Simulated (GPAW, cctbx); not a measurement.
## BaTiO3: deformation density and structure factors from DFT

Aim: compute the bonding part of the density of BaTiO3, find which reflections carry it, and see how it biases an ordinary refinement.

The structure was built from the perovskite structure type, with a starting volume within about 10 % of a database entry's, and then relaxed; it need not be the stable form. All numbers below are calculated.

## 1. Relax the structure

The density hangs on the geometry, so cell and atoms are relaxed first, with the symmetry held. The cutoff is set higher than for the density because stress converges slowly with plane waves.

Settings: GPAW 26.7.0, PBE, 900 eV, 4×4×4 k-points, Fermi–Dirac width 0.05 eV, BFGS to 0.03 eV/Å.

```text
cell
1.0
     4.136632863    0.000000000    0.000000000
     0.000000000    4.136632863    0.000000000
     0.000000000    0.000000000    4.136632863
Ba Ti O
1 1 3
Direct
0.000000000 0.000000000 0.000000000
0.500000000 0.500000000 0.500000000
0.000000000 0.500000000 0.500000000
0.500000000 0.000000000 0.500000000
0.500000000 0.500000000 0.000000000
```

```console
$ OMP_NUM_THREADS=1 mpirun -n 4 gpaw python run.py > gpaw.log
```

```text
BFGS:    0      -39.329220        0.931490
BFGS:    1      -39.364487        0.843911
BFGS:    2      -39.512203        0.100508
BFGS:    3      -39.514216        0.009293
cell  4.0322 4.0322 4.0322  90.00 90.00 90.00
volume 65.557 A^3, largest force 0.000 eV/A, largest stress 0.11 GPa
```

After 3 steps the volume has changed by -7.4 % and the energy by -0.185 eV; the largest stress left is 0.11 GPa. It took 23 s on 4 cores of Arm Neoverse V2 (shared host), peak memory 0.86 GiB.

Relaxed structure: Pm-3m (no. 221), a = 4.0322 Å, b = 4.0322 Å, c = 4.0322 Å, α = 90.00°, β = 90.00°, γ = 90.00°.

| atom | mult. | x | y | z |
| --- | --- | --- | --- | --- |
| Ba1 | 1 | 0 | 0 | 0 |
| Ti1 | 1 | 1/2 | 1/2 | 1/2 |
| O1 | 3 | 0 | 1/2 | 1/2 |

## 2. The all-electron density

X-rays see the whole electron density, so the PAW density is rebuilt with its core regions. Subtracting spherical free atoms from the same code cancels the cores and leaves the deformation density Δρ, the part due to bonding.

Settings: PBE, 550 eV, 5×5×5 k-points, Fermi–Dirac width 0.05 eV; primitive cell of 5 atoms.

```console
$ OMP_NUM_THREADS=1 mpirun -n 4 gpaw python run.py > gpaw.log
```

```text
|iter:   1|       0s |  -44.299435 | -0.08 |       |
|iter:   2|       0s |  -42.501198 | -1.65 | -0.87 |
|iter:   3|       0s |  -39.243424 | -0.68 | -0.94 |
...
|iter:   8|       2s |  -38.908805c| -5.40 | -3.29 |
|iter:   9|       2s |  -38.908806c| -6.61 | -3.79 |
|iter:  10|       3s |  -38.908805c| -8.00c| -4.52c|
```

```text
grid (48, 48, 48)  electrons 102.000  moved by bonding 1.302 e
deformation density beyond 0.5 A of the nuclei: max 0.222, min -0.203 e/A^3
atom        x       y       z   Voronoi charge  moment
Ba1    0.0000  0.0000  0.0000      0.230       0.00
Ti2    0.5000  0.5000  0.5000      0.534       0.00
O 3    0.0000  0.5000  0.5000     -0.255       0.00
O 4    0.5000  0.0000  0.5000     -0.255       0.00
O 5    0.5000  0.5000  0.0000     -0.255       0.00
mean inner potential of superposed free atoms 23.115 V
total magnetic moment 0.000 muB
```

Deformation density in a plane through the shortest contact of the Ti atom at the origin, in 0.01 e/Å³ (clipped at ±99); x from -1.6 to 3.6 Å, y from 2.4 down to -2.4 Å:

```text
 -4  -2   3  11   .   .  13   5  -2  -3  -4  -4  -3  -1   6  14
 -4  -1   5  12   .   .  10   5  -1  -3  -4  -4  -3   0   6   8
 -4  -2   3  11  13   .  13   5  -2  -3  -4  -4  -3  -1   6  15
 -2  -2  -1   5  13  14   7   0  -2  -2  -1  -1  -2  -2   1   9
  5   1  -4  -6  -2   0  -6  -4   0   5   6   6   4  -1  -5  -5
 15  11  -1 -12  -7   . -13  -4   9  15   .   .  14   7  -6 -14
  9  16   4   5   .   .   8   2  15  16   .   .  21  14   1  11
 15  11  -1 -12  -7   . -13  -4   9  15   .   .  14   7  -6 -14
  5   1  -4  -6  -2   0  -6  -4   0   5   6   6   4  -1  -5  -5
 -2  -2  -1   5  13  14   7   0  -2  -2  -1  -1  -2  -2   1   9
 -4  -2   3  11  13   .  13   5  -2  -3  -4  -4  -3  -1   6  15
 -4  -1   5  12   .   .  10   5  -1  -3  -4  -4  -3   0   6   8
 -4  -2   3  11   .   .  13   5  -2  -3  -4  -4  -3  -1   6  14
```

Atoms in or within 0.15 Å of the plane: Ti (0.0, 0.0), O (2.0, 0.0), O (0.0, 2.0), O (0.0, -2.0) Å. Dots mark points within about 0.45 Å of a nucleus; large values next to them are atomic features.

O gains most (-0.26 e) and Ti loses most (+0.53 e); O is the most electronegative element, but the order of the others doesn't follow electronegativity. Such charges fall far short of formal ones, since overlapping free atoms already put density on their neighbours. Along the shortest contact from the Ti atom at the map's origin, Ti–O at 2.02 Å, Δρ is +0.09 e/Å³ at the midpoint and highest, +0.22, 1.43 Å from Ti (points within 0.5 Å of a nucleus left out): the build-up leans to one atom, as in a polar bond or on the flank of an anion. At the midpoints of other shortest contacts it is -0.01 (Ba–O, 2.85 Å) and -0.02 (O–O, 2.85 Å) e/Å³. Point values carry grid noise of about 0.01 e/Å³. The run needed 10 iterations, 6.9 s.

## 3. Structure factors

The Fourier components of Δρ, added to those of the free atoms, give the static X-ray structure factors; the Mott–Bethe relation turns them into the Fourier components V of the potential that fast electrons feel.

```text
static structure factors of the conventional cell: F in electrons, V (Mott-Bethe) in volts
   h  k  l      d  |F| table  |F| free   |F| DFT   change   |V| free  |V| DFT  change %
   0  1  0  4.0322    24.112    24.180    24.068   -0.112     2.069    2.196      6.2
   0  1  1  2.8512    56.960    56.958    56.518   -0.441     7.412    7.663      3.4
   1  1  1  2.3280    44.163    44.133    45.093    0.960     5.254    4.891     -6.9
   0  2  0  2.0161    70.710    70.622    71.034    0.412     8.917    8.800     -1.3
   0  2  1  1.8033    21.638    21.717    21.654   -0.063     0.974    0.988      1.5
   1  2  1  1.6461    47.451    47.474    47.276   -0.198     4.268    4.305      0.9
   0  2  2  1.4256    58.413    58.422    58.344   -0.078     6.192    6.203      0.2
   1  2  2  1.3441    20.342    20.327    20.411    0.084     0.716    0.706     -1.5
   0  3  0  1.3441    20.342    20.327    20.164   -0.163     0.716    0.737      2.9
   0  3  1  1.2751    42.110    42.110    42.199    0.089     3.170    3.160     -0.3
   1  3  1  1.2158    31.468    31.465    31.382   -0.084     2.742    2.751      0.3
   2  2  2  1.1640    51.207    51.250    51.139   -0.111     4.807    4.818      0.2
   0  3  2  1.1183    19.303    19.255    19.238   -0.017     0.590    0.591      0.3
   1  3  2  1.0777    38.416    38.422    38.427    0.005     2.564    2.564     -0.0
```

The largest X-ray change is +0.96 e on 111, 2.2 % of |F|. For electrons V goes as (Z − F)/g², so a change of F counts against Z − F, which is small at low angle and wherever the atoms' terms cancel: |V| of 111 moves by -6.9 % (5.25 to 4.89 V) against +2.2 % in |F|. The tabulated Hartree–Fock atoms differ from the free DFT atoms by up to 0.09 e, so the choice of reference atom matters too.

## 4. The functional ladder

The same geometry is run with other functionals, to see whether the bonding signal is larger than the spread between approximations. Free atoms are LDA for LDA and PBE otherwise; meta-GGAs and hybrids keep PBE cores. Any other changed setting is in the row's label.

```csv
run,ΔF 111 (e),ΔF 011 (e),ΔF 020 (e),q(O) (e),moved (e),time
PBE,+0.960,-0.441,+0.412,-0.255,1.302,6.9 s
LDA,+0.907,-0.428,+0.366,-0.245,1.233,6.6 s
r2SCAN,+1.036,-0.514,+0.441,-0.285,1.436,31 s
```

At the base's settings ΔF(111) spans +0.907 to +1.036 e, a spread of 13 % of the PBE value; over the three listed reflections the spread is at most 20 %, so sign and size hold across the functionals. Times are from shared hosts.

## 5. Refining ordinary atoms against data with bonding

Routine crystallography fits spherical atoms. To see the bias, intensities are simulated from tabulated atoms plus the DFT change ΔF, so that bonding alone can misfit (4336 reflections of the full sphere, merged to the counts below, to 0.4 Å, 0.5 % proportional noise plus counting noise, assumed isotropic U as listed, Δρ smeared by the mean U) and refined with cctbx over different ranges.

```
                    range  data      R1  GooF  U Ba1 (true 0.0068)  U Ti1 (true 0.0096)  U O1 (true 0.0127)  largest shift (Å)  Δρ max, min (e/Å³)
                 all data   146  0.0026  1.68               0.0068               0.0096              0.0127             0.0000         0.20, -0.29
 low resolution, d > 0.84    23  0.0037  3.76               0.0068               0.0097              0.0128             0.0000         0.17, -0.13
     high order, d < 0.75   116  0.0020  0.97               0.0068               0.0096              0.0127             0.0000         0.11, -0.13
occupancies free, d > 0.7    36  0.0025  2.17               0.0068               0.0094              0.0144             0.0000         0.12, -0.10
```

With all data GooF is 1.68, so the misfit of spherical atoms stands above the noise; the top residual peak lies 0.66 Å from O and 2.12 Å from Ti. No U is off by more than 3 s.u. at low resolution. Symmetry fixes every coordinate, so the shifts are zero by construction. With Ba1 held at 1 and the scale free, the other occupancies refine to Ti1 0.993(0.003) and O1 1.034(0.007), on sites that are all full: they absorb part of the misfit, and only ratios to the fixed site mean anything.

## 6. Answer

Bonding moves 1.30 e in the primitive cell of BaTiO3 and changes the structure factors of the conventional cell in the table above by at most 0.96 e (111, 2.2 %). The shortest bond, Ti–O, has Δρ = +0.09 e/Å³ at its midpoint, on a slope that rises towards one atom. At the base's settings ΔF(111) spans +0.907 to +1.036 e, a spread of 13 % of the PBE value; over the three listed reflections the spread is at most 20 %, so sign and size hold across the functionals. With all data GooF is 1.68, so the misfit of spherical atoms stands above the noise. Limits: static density, frozen cores, no spin–orbit coupling; no Hubbard U on Ti.

[Outputs are excerpts: Python notices, other lines and further rows are left out; steps that failed or that the build refused (PBEsol, TPSS) are not shown.]

[Logs are printed without paths, hosts, clocks, repeated set-up lines and the standing remarks that a program may print on its own settings, such as how far it seeks lower states.]
